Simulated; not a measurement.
# Simulated STM of Pt(111)-c(4x2)-Te, fcc site, part 2 of 3

Aim: Tersoff-Hamann images and vacuum spectra of Pt(111)-c(4x2)-Te, fcc site.

Plane-wave DFT, PBE-D3(BJ), built-in PAW (the session's first sound run).

So far, work function, upper face (eV): step 2 (relaxation) 4.22.

**3. Images and spectra**

This step: plane-wave DFT, PBE-D3(BJ), built-in PAW; Tersoff-Hamann images.

In the Tersoff-Hamann model the current follows the density of the states between the Fermi level and the bias, at the tip's place. That density is a faint tail, so the mesh is dense, empty bands are added and converged tightly, and narrow windows give the spectrum.

File input.yaml:

```yaml
crystal:
  lattice:
    - [5.5437171645, 0.0, 0.0]
    - [0.0, 4.8009998959, 0.0]
    - [0.0, 0.0, 26.0802367587]
  atoms:
    - { symbol: Pt, position: [0.0, 0.0, 0.3259172867] }
    - { symbol: Pt, position: [0.25, 0.5, 0.3259172867] }
    - { symbol: Pt, position: [0.5, 0.0, 0.3259172867] }
    - { symbol: Pt, position: [0.75, 0.5, 0.3259172867] }
    - { symbol: Pt, position: [0.0, 0.66666667, 0.4126961406] }
    - { symbol: Pt, position: [0.25, 0.16666667, 0.4126961406] }
    - { symbol: Pt, position: [0.5, 0.66666667, 0.4126961406] }
    - { symbol: Pt, position: [0.75, 0.16666667, 0.4126961406] }
    - { symbol: Pt, position: [7.21527e-05, 0.3315984658, 0.4996164583] }
    - { symbol: Pt, position: [0.25, 0.8278880738, 0.5003285585] }
    - { symbol: Pt, position: [0.4999278473, 0.3315984658, 0.4996164583] }
    - { symbol: Pt, position: [0.75, 0.8368328508, 0.5009808163] }
    - { symbol: Pt, position: [-0.0108193074, -0.0110276724, 0.5900496195] }
    - { symbol: Pt, position: [0.25, 0.5079695873, 0.5883148777] }
    - { symbol: Pt, position: [0.5108193074, -0.0110276724, 0.5900496195] }
    - { symbol: Pt, position: [0.75, 0.4922139154, 0.5879097574] }
    - { symbol: Te, position: [0.25, 0.1710087715, 0.6648399586] }
kpoints:
  mp_grid: { grid: [12, 12, 1] }
hamiltonian:
  xc: pbe
  dispersion: d3bj
scf:
  occupations: { method: fermi_dirac, width: 0.05 }
  convergence: { dr2_threshold: 1.0e-09 }
  n_extra_bands: 33
efield:
  axis: 3
  dipole_correction: true
  ramp_position: 0.97
  ramp_width: 0.06
output:
  band_densities:
    - { e_range: [-0.05, 0] }
    - { e_range: [-0.4, 0] }
    - { e_range: [-1.2, 0] }
    - { e_range: [0, 0.05] }
    - { e_range: [0, 0.4] }
    - { e_range: [0, 1.2] }
    - { e_range: [-2.0, -1.8] }
    - { e_range: [-1.8, -1.6] }
    - { e_range: [-1.6, -1.4] }
    - { e_range: [-1.4, -1.2] }
    - { e_range: [-1.2, -1.0] }
    - { e_range: [-1.0, -0.8] }
    - { e_range: [-0.8, -0.6] }
    - { e_range: [-0.6, -0.4] }
    - { e_range: [-0.4, -0.2] }
    - { e_range: [-0.2, 0.0] }
    - { e_range: [0.0, 0.2] }
    - { e_range: [0.2, 0.4] }
    - { e_range: [0.4, 0.6] }
    - { e_range: [0.6, 0.8] }
    - { e_range: [0.8, 1.0] }
    - { e_range: [1.0, 1.2] }
    - { e_range: [1.2, 1.4] }
    - { e_range: [1.4, 1.6] }
    - { e_range: [1.6, 1.8] }
    - { e_range: [1.8, 2.0] }
  band_residual_tolerance: 0.0001
  dos: { projected: true, e_range: [-5, 4] }
  write_potential: true
  write_density: true
  volumetric_format: npy
```

The run is started by

```bash
dft run input.yaml --threads 8 --pin off --max-ram 12288MiB --backend cpu --events-out ev --progress --plain --runs-dir out
```

Numbers of over 12 decimals in the logs are rounded to 6 here.

The log of the run:

```text
[...]
Crystal: 17 atoms, lattice volume = 694.136 Å³
Basis set: ecut = 420 eV, 13525 PW (Γ)
Bands: 185, of which v1, the nominal top of the filled ones, is band 152 counted from 1 (151 counted from 0)
Symmetry: 2 space group operations
[...]
k-points: 49 of 144 (time reversal used)
[...]
SCF iter   1: F=—  HF=-207355.245002 eV  |F-HF|=—  |Δ(HF+E_count)|=         —  Δρ=8.01e-3  dr2=4.35e0  ethr=1.77e-3  p=0.193 e·Å  D=5.04e-2 V/Å  ΔV_dip=-1.31 eV  dr2_dipole=9.53e-1  V_vac-E_F(+/−)=3.92/5.23 eV  ⟨swp⟩=7.8  Hψ=37760  notcnv=0  defer=772
[...]
SCF iter  15: F=-207355.179319 eV  HF=-207355.179319 eV  |F-HF|=1.75e-10  |Δ(HF+E_count)|=  2.91e-11  Δρ=1.13e-7  dr2=2.10e-10  ethr=1.00e-12  p=0.222 e·Å  D=5.78e-2 V/Å  ΔV_dip=-1.51 eV  dr2_dipole=2.14e-12  V_vac-E_F(+/−)=4.21/5.72 eV  ⟨swp⟩=4.0  Hψ=18127  notcnv=0
SCF 1 converged in 15 iterations: F = -207355.179319 eV  dr2 = 2.10e-10
[...]
SCF converged after 15 iterations
Free energy (F): -207355.179319 eV
[...]
Internal energy: -207354.938510 eV  (E = F + TS)
E sigma→0 (E₀):  -207355.058915 eV
Entropy (-TS):   -0.240810 eV (-14.165 meV/atom)
Fermi energy:    5.531545 eV
Dipole field:    D = 0.057836 V/Å  (p = 0.221863 e·Å, saw-weighted, corrected)
Work function:   Φ+ = 4.2073 eV   Φ− = 5.7157 eV
[...]
--- Band table (eV; the first three rows and the last of 49) ---
  k-point 0: bands = [... 148 lower, 5.6457, 5.6773, 5.7791, 5.7818, 5.8260, 5.8669, 5.8691, 5.9967, ... 29 higher]
  k-point 1: bands = [... 148 lower, 5.5975, 5.6099, 5.7206, 5.7886, 5.8284, 5.8313, 5.9955, 6.0683, ... 29 higher]
  k-point 2: bands = [... 148 lower, 5.4861, 5.5563, 5.5604, 5.6376, 5.7522, 5.7907, 5.8511, 5.9318, ... 29 higher]
  k-point 48: bands = [... 148 lower, 5.3450, 5.3590, 5.3874, 5.4168, 5.4399, 5.5238, 5.5731, 5.5881, ... 29 higher]
--- Band densities, each state counted as filled ---
  window                                       electrons  max residual (eV)  cut levels
  e_range: [-0.05, 0]                           1.361111             3.6e-6           0
  e_range: [-0.4, 0]                           12.069444             3.6e-6           0
  e_range: [-1.2, 0]                           29.583333             3.6e-6           0
  e_range: [0, 0.05]                            1.819444             6.0e-6           0
  e_range: [0, 0.4]                             8.638889             2.1e-5           0
  e_range: [0, 1.2]                            14.000000             4.8e-5           0
  e_range: [-2, -1.8]                           4.611111             1.3e-6           0
  e_range: [-1.8, -1.6]                         4.513889             1.3e-6           0
  e_range: [-1.6, -1.4]                         4.847222             1.3e-6           0
  e_range: [-1.4, -1.2]                         5.263889             1.2e-6           0
  e_range: [-1.2, -1]                           4.930556             1.2e-6           0
  e_range: [-1, -0.8]                           4.097222             1.2e-6           0
  e_range: [-0.8, -0.6]                         4.361111             1.3e-6           0
  e_range: [-0.6, -0.4]                         4.125000             1.3e-6           0
  e_range: [-0.4, -0.2]                         5.833333             1.2e-6           0
  e_range: [-0.2, 0]                            6.236111             3.6e-6           0
  e_range: [0, 0.2]                             5.138889             1.7e-5           0
  e_range: [0.2, 0.4]                           3.500000             2.1e-5           0
  e_range: [0.4, 0.6]                           2.055556             4.8e-5           0
  e_range: [0.6, 0.8]                           1.513889             4.6e-5           0
  e_range: [0.8, 1]                             1.069444             3.7e-5           0
  e_range: [1, 1.2]                             0.722222             4.0e-5           0
  e_range: [1.2, 1.4]                           0.958333             3.7e-5           0
  e_range: [1.4, 1.6]                           1.083333             2.7e-5           0
  e_range: [1.6, 1.8]                           1.486111             3.4e-5           0
  e_range: [1.8, 2]                             0.805556             2.8e-5           0
```

Elapsed: 5.9 min, on 8 threads of Arm Neoverse N1, shared host; peak memory 8.7 GiB.

This step gave:

| Item | Value |
| --- | --- |
| energy at zero smearing | -207355.0589 eV |
| work function, upper face | 4.207 eV |
| work function, lower face | 5.716 eV |
| dipole along the normal | 0.2219 e·Å |
| decay constant at -0.05 V | 1.210 Å⁻¹ |
| decay constant at -0.4 V | 1.213 Å⁻¹ |
| decay constant at -1.2 V | 1.231 Å⁻¹ |
| decay constant at +0.05 V | 1.167 Å⁻¹ |
| decay constant at +0.4 V | 1.137 Å⁻¹ |
| decay constant at +1.2 V | 1.084 Å⁻¹ |
| step between the vacuum levels | -1.508 eV |

Tip height over the top atom over a1 and a2. Constant current at the density 8.549e-07 e/Å^3, sample bias +0.05 V.

Values in Å, 12 rows by 16 columns, each cell a mean:
```
4.00 4.06 4.09 4.12 4.12 4.11 4.09 4.05 3.98 3.92 3.85 3.79 3.77 3.80 3.86 3.93
3.92 3.97 4.01 4.03 4.04 4.03 4.00 3.96 3.90 3.83 3.76 3.71 3.69 3.72 3.77 3.84
3.82 3.87 3.90 3.92 3.93 3.92 3.90 3.86 3.80 3.73 3.67 3.62 3.60 3.63 3.68 3.74
3.78 3.82 3.86 3.88 3.89 3.88 3.85 3.82 3.76 3.70 3.64 3.59 3.57 3.60 3.65 3.71
3.81 3.86 3.90 3.92 3.92 3.91 3.89 3.85 3.80 3.73 3.67 3.63 3.61 3.63 3.68 3.75
3.89 3.94 3.98 4.00 4.01 4.00 3.97 3.94 3.87 3.81 3.75 3.70 3.68 3.71 3.76 3.82
4.00 4.05 4.09 4.11 4.12 4.11 4.08 4.05 3.98 3.92 3.85 3.80 3.78 3.81 3.86 3.93
4.08 4.13 4.16 4.18 4.19 4.18 4.16 4.12 4.06 3.99 3.92 3.87 3.85 3.88 3.93 4.00
4.13 4.18 4.22 4.24 4.25 4.24 4.22 4.18 4.11 4.05 3.98 3.92 3.90 3.93 3.99 4.06
4.15 4.20 4.24 4.26 4.27 4.26 4.23 4.19 4.13 4.06 3.99 3.94 3.92 3.95 4.00 4.07
4.13 4.19 4.22 4.24 4.25 4.24 4.22 4.18 4.11 4.05 3.98 3.92 3.90 3.93 3.99 4.06
4.09 4.14 4.18 4.20 4.21 4.20 4.17 4.14 4.07 4.00 3.93 3.87 3.85 3.88 3.94 4.01
```
Columns: a1 from 0 to 0.95; rows upwards: a2 from 0 to 0.944.

Tip height over the top atom over a1 and a2. Constant current at the density 4.869e-06 e/Å^3, sample bias +0.4 V.

Ten even steps from '0' (3.53 Å) to '9' (4.23 Å):
```
67888888876654323456
66778887766543222345
56677777665432111234
45666666654321000123
45566666554321000123
44556665544321000123
45566666554321000123
55667776655432111234
66777777766543222345
67788888776654333456
78889998887655444556
88999999988765444567
88999999988765555567
89999999998766555667
89999999998766555667
88999999988765545567
88999999988765444567
78889998887654434456
```
Columns: a1 from 0 to 0.95; rows upwards: a2 from 0 to 0.944.

Tip height over the top atom over a1 and a2. Constant current at the density 2.369e-07 e/Å^3, sample bias -0.05 V.

Values in Å, 12 rows by 16 columns, each cell a mean:
```
4.06 4.09 4.11 4.12 4.12 4.12 4.10 4.08 4.04 4.00 3.96 3.93 3.91 3.93 3.97 4.01
4.00 4.04 4.06 4.08 4.08 4.08 4.06 4.03 3.98 3.93 3.88 3.85 3.83 3.85 3.89 3.94
3.92 3.96 4.00 4.02 4.02 4.01 3.99 3.96 3.90 3.84 3.79 3.74 3.73 3.75 3.80 3.85
3.87 3.91 3.95 3.97 3.98 3.97 3.94 3.91 3.85 3.79 3.74 3.70 3.68 3.70 3.75 3.80
3.86 3.90 3.92 3.94 3.94 3.94 3.92 3.89 3.84 3.80 3.75 3.71 3.70 3.72 3.76 3.81
3.89 3.92 3.93 3.94 3.94 3.94 3.93 3.92 3.88 3.85 3.81 3.78 3.77 3.78 3.82 3.85
3.97 3.98 3.98 3.98 3.97 3.98 3.98 3.98 3.96 3.94 3.91 3.88 3.87 3.88 3.91 3.94
4.03 4.03 4.03 4.02 4.01 4.02 4.03 4.03 4.02 4.00 3.98 3.95 3.95 3.96 3.98 4.01
4.09 4.09 4.08 4.07 4.07 4.07 4.08 4.09 4.08 4.07 4.04 4.02 4.01 4.02 4.05 4.07
4.12 4.12 4.12 4.11 4.10 4.11 4.12 4.12 4.11 4.09 4.07 4.04 4.04 4.05 4.07 4.10
4.12 4.14 4.14 4.14 4.13 4.14 4.14 4.14 4.12 4.09 4.06 4.04 4.03 4.04 4.07 4.10
4.11 4.13 4.14 4.14 4.14 4.14 4.14 4.12 4.10 4.07 4.03 4.00 3.99 4.01 4.04 4.07
```
Columns: a1 from 0 to 0.95; rows upwards: a2 from 0 to 0.944.

Tip height over the top atom over a1 and a2. Constant current at the density 5.401e-06 e/Å^3, sample bias -1.2 V.

Values in Å, 12 rows by 16 columns, each cell a mean:
```
4.01 4.09 4.15 4.18 4.19 4.18 4.14 4.08 3.98 3.87 3.76 3.67 3.63 3.68 3.78 3.89
3.94 4.02 4.08 4.11 4.13 4.11 4.07 4.01 3.91 3.80 3.69 3.60 3.56 3.61 3.71 3.82
3.85 3.94 4.00 4.03 4.05 4.03 3.99 3.93 3.82 3.72 3.61 3.52 3.49 3.54 3.63 3.74
3.82 3.90 3.96 4.00 4.01 3.99 3.95 3.89 3.79 3.69 3.58 3.50 3.47 3.51 3.60 3.70
3.84 3.92 3.98 4.01 4.03 4.01 3.97 3.91 3.81 3.71 3.61 3.53 3.50 3.54 3.63 3.73
3.90 3.98 4.03 4.07 4.08 4.07 4.03 3.97 3.87 3.77 3.67 3.59 3.56 3.60 3.69 3.79
3.99 4.06 4.12 4.15 4.16 4.15 4.11 4.05 3.96 3.86 3.76 3.67 3.64 3.69 3.77 3.88
4.05 4.12 4.18 4.21 4.22 4.21 4.17 4.11 4.02 3.92 3.82 3.73 3.70 3.74 3.83 3.94
4.10 4.17 4.23 4.26 4.27 4.26 4.22 4.16 4.07 3.97 3.87 3.78 3.75 3.79 3.88 3.99
4.12 4.19 4.25 4.28 4.29 4.27 4.24 4.18 4.09 3.99 3.88 3.79 3.76 3.81 3.90 4.01
4.11 4.18 4.24 4.27 4.28 4.27 4.23 4.17 4.08 3.98 3.87 3.78 3.74 3.79 3.89 3.99
4.08 4.15 4.21 4.24 4.25 4.24 4.20 4.14 4.05 3.94 3.83 3.74 3.71 3.76 3.85 3.96
```
Columns: a1 from 0 to 0.95; rows upwards: a2 from 0 to 0.944.

Density over a1 and a2. Constant height 4 Å over the top atom, sample bias -1.2 V.

Ten even steps from '0' (0.18 × 1e-5 e/Å³) to '9' (1.19 × 1e-5 e/Å³):
```
34567776543211000112
33456665433210000012
23445554432110000011
22334443322100000001
12233333221100000001
12233333221100000001
12233333221100000001
22334443322100000001
23344544332110000011
33455655433210000012
34566766543211000112
45677877654321101123
45788988754321111123
56789998765321111123
56799999765321111123
56789998765321111123
46789998764321111123
45678887654321101123
```
Columns: a1 from 0 to 0.95; rows upwards: a2 from 0 to 0.944.

Local density of states 4 A over the top atom against energy, zero at the Fermi level; values in e/(Å³ eV):

```
energy (eV)  mean over the cell  over Te (atom 17)  over Pt (atom 13)
      -1.90              3.2e-6             8.0e-6             3.5e-6
      -1.70              3.6e-6             9.9e-6             4.0e-6
      -1.50              4.0e-6             1.2e-5             4.8e-6
      -1.30              2.9e-6             8.7e-6             3.1e-6
      -1.10              3.2e-6             8.5e-6             3.6e-6
      -0.90              4.3e-6             1.1e-5             5.2e-6
      -0.70              3.9e-6             8.1e-6             4.3e-6
      -0.50              3.5e-6             7.5e-6             3.7e-6
      -0.30              5.8e-6             1.3e-5             6.7e-6
      -0.10              6.4e-6             1.1e-5             7.2e-6
      -0.03              4.7e-6             6.3e-6             6.0e-6
       0.03              1.7e-5             3.4e-5             2.0e-5
       0.10              9.7e-6             1.8e-5             1.1e-5
       0.30              1.5e-5             2.5e-5             1.6e-5
       0.50              2.2e-5             3.8e-5             2.5e-5
       0.70              2.9e-5             6.5e-5             3.1e-5
       0.90              1.6e-5             3.4e-5             1.9e-5
       1.10              8.8e-6             1.7e-5             1.1e-5
       1.30              1.6e-5             2.9e-5             1.9e-5
       1.50              5.8e-5             1.3e-4             6.5e-5
       1.70              5.3e-5             1.0e-4             5.9e-5
       1.90              4.0e-5             6.0e-5             4.2e-5
```

States from -0.4 to 0 eV. Planar mean of the window's density against height over the top atom:

```
height over the top atom (Å)  planar mean of the window's density (e/Å³)
                        1.50                                      9.4e-4
                        1.75                                      5.3e-4
                        2.00                                      3.0e-4
                        2.25                                      1.7e-4
                        2.50                                      9.1e-5
                        2.75                                      5.0e-5
                        3.00                                      2.7e-5
                        3.25                                      1.5e-5
                        3.50                                      8.2e-6
                        3.75                                      4.5e-6
                        4.00                                      2.4e-6
                        4.25                                      1.3e-6
                        4.50                                      7.2e-7
                        4.75                                      3.9e-7
                        5.00                                      2.2e-7
                        5.25                                      1.2e-7
                        5.50                                      6.5e-8
                        5.75                                      3.6e-8
                        6.00                                      2.0e-8
                        6.25                                      1.1e-8
                        6.50                                      6.1e-9
                        6.75                                      3.4e-9
                        7.00                                      1.9e-9
```

Projected DOS per atom over height of the atomic layer and energy from the Fermi level. Layers: Pt4 Pt4 Pt4 Pt4 Te from below.

Ten even steps from '0' (0.15 states/eV) to '9' (2.39 states/eV), each cell a mean:
```
00000
00000
00000
00000
00000
00001
00001
00001
21125
67642
77641
64441
74460
74561
63552
64461
84452
98771
77672
46673
45664
34452
```
Columns: height of the atomic layer (Å) from 8.5 to 17.3 (not evenly spaced); rows upwards: energy from the Fermi level (eV) from -4.97 to 3.92.

Band density in the cb plane at fractional x = 0.250, with atoms of Pt and Te within 0.2 Å of it.

Values in units of 1e-2 Å⁻³, 7 rows by 16 columns, each cell a mean:
```
0.0 0.0 0.2 0.1 2.1 1.0 0.0 0.0 0.0 0.1 0.0 0.0 0.0 0.0 0.0 0.0
0.2 0.0 0.0 0.2 2.1 1.0 0.1 0.1 0.0 0.0 0.0 0.0 0.0 0.0 0.0 0.0
1.9 0.1 0.1 0.0 0.6 0.4 0.4 0.7 0.1 0.0 0.0 0.0 0.0 0.0 0.0 0.0
2.7 0.2 0.1 0.0 0.0 0.0 0.6 0.9 0.1 0.1 0.0 0.0 0.0 0.0 0.0 0.0
1.2 0.2 1.1 0.2 0.0 0.0 0.2 0.4 0.1 0.1 0.0 0.0 0.0 0.0 0.0 0.0
0.0 0.5 2.7 0.6 0.0 0.0 0.0 0.0 0.0 0.1 0.0 0.0 0.0 0.0 0.0 0.0
0.1 0.3 1.8 0.4 0.4 0.1 0.0 0.0 0.0 0.1 0.0 0.0 0.0 0.0 0.0 0.0
```
Columns run along c (16.0 Å, from fractional 0.32 to 0.93 of the cell), rows up along b (4.8 Å). Atoms in or near the plane, at fractional coordinates: Pt at (0.33, 0.50), Pt at (0.41, 0.17), Pt at (0.50, 0.83), Pt at (0.59, 0.51), Te at (0.66, 0.17).

Band density in the cb plane at fractional x = 0.250, with atoms of Pt and Te within 0.2 Å of it.

Ten steps, logarithmic in the rise over the least value, from '0' (0.00 Å⁻³) to '9' (0.49 Å⁻³), each cell a mean:
```
11101344322577763111100123221000000000000000
11100111125888974101000111110000000000000000
11100111026888874111110001000000000000000000
54310111114678753234431000000000000000000000
87640121102355432367652100000000000000000000
89862111000122213457763111000000000000000000
99962111000111012567652112110000000000000000
88751343210111101467631223221000000000000000
66423676531111110245532233221000000000000000
33125898752111100122212222221000000000000000
11026898852001000000001122121100000000000000
11125889852122110011001112221100000000000000
11114678741355431111101223321000000000000000
```
Columns run along c (16.0 Å, from fractional 0.32 to 0.93 of the cell), rows up along b (4.8 Å). Atoms in or near the plane, at fractional coordinates: Pt at (0.33, 0.50), Pt at (0.41, 0.17), Pt at (0.50, 0.83), Pt at (0.59, 0.51), Te at (0.66, 0.17).

Band density in the cb plane at fractional x = 0.250, with atoms of Pt and Te within 0.2 Å of it.

Values in units of 1e-1 Å⁻³, 7 rows by 16 columns, each cell a mean:
```
0.2 0.1 0.4 0.4 4.0 2.9 0.2 0.1 0.1 0.2 0.1 0.0 0.0 0.0 0.0 0.0
0.4 0.1 0.1 0.4 4.8 2.7 0.3 0.4 0.1 0.1 0.0 0.0 0.0 0.0 0.0 0.0
4.2 0.5 0.2 0.1 1.1 0.7 1.3 3.1 0.4 0.1 0.0 0.0 0.0 0.0 0.0 0.0
7.8 1.0 0.2 0.1 0.1 0.1 2.7 3.0 0.3 0.2 0.0 0.0 0.0 0.0 0.0 0.0
2.4 0.7 2.6 0.6 0.2 0.1 1.2 1.5 0.3 0.4 0.1 0.0 0.0 0.0 0.0 0.0
0.2 1.6 6.3 1.6 0.1 0.1 0.1 0.1 0.2 0.2 0.2 0.0 0.0 0.0 0.0 0.0
0.2 1.0 4.7 1.3 0.7 0.4 0.1 0.1 0.2 0.3 0.1 0.0 0.0 0.0 0.0 0.0
```
Columns run along c (16.0 Å, from fractional 0.32 to 0.93 of the cell), rows up along b (4.8 Å). Atoms in or near the plane, at fractional coordinates: Pt at (0.33, 0.50), Pt at (0.41, 0.17), Pt at (0.50, 0.83), Pt at (0.59, 0.51), Te at (0.66, 0.17).

By hand: a state at energy E under a flat barrier decays with κ = 0.512 √(barrier in eV) Å⁻¹. For the window at +0.05 V the mean barrier is 4.21 − (+0.03) = 4.18 eV, so κ = 1.05 Å⁻¹ for states at the zone centre; the fit gives 1.17 Å⁻¹. It is larger, as for states with momentum along the surface, which decay faster.

Over the biases and setpoints the corrugation runs from 0.47 to 1.2 Å.

(Part 2 of 3 ends here.)

[Logs are printed without paths, hosts, clocks, repeated set-up lines and the standing remarks that a program may print on its own settings, such as how far it seeks lower states.]

[Hosts, paths, dates, database ids (printed as entryN), source tags and the programs' standing remarks are cut or masked in the printed files.]
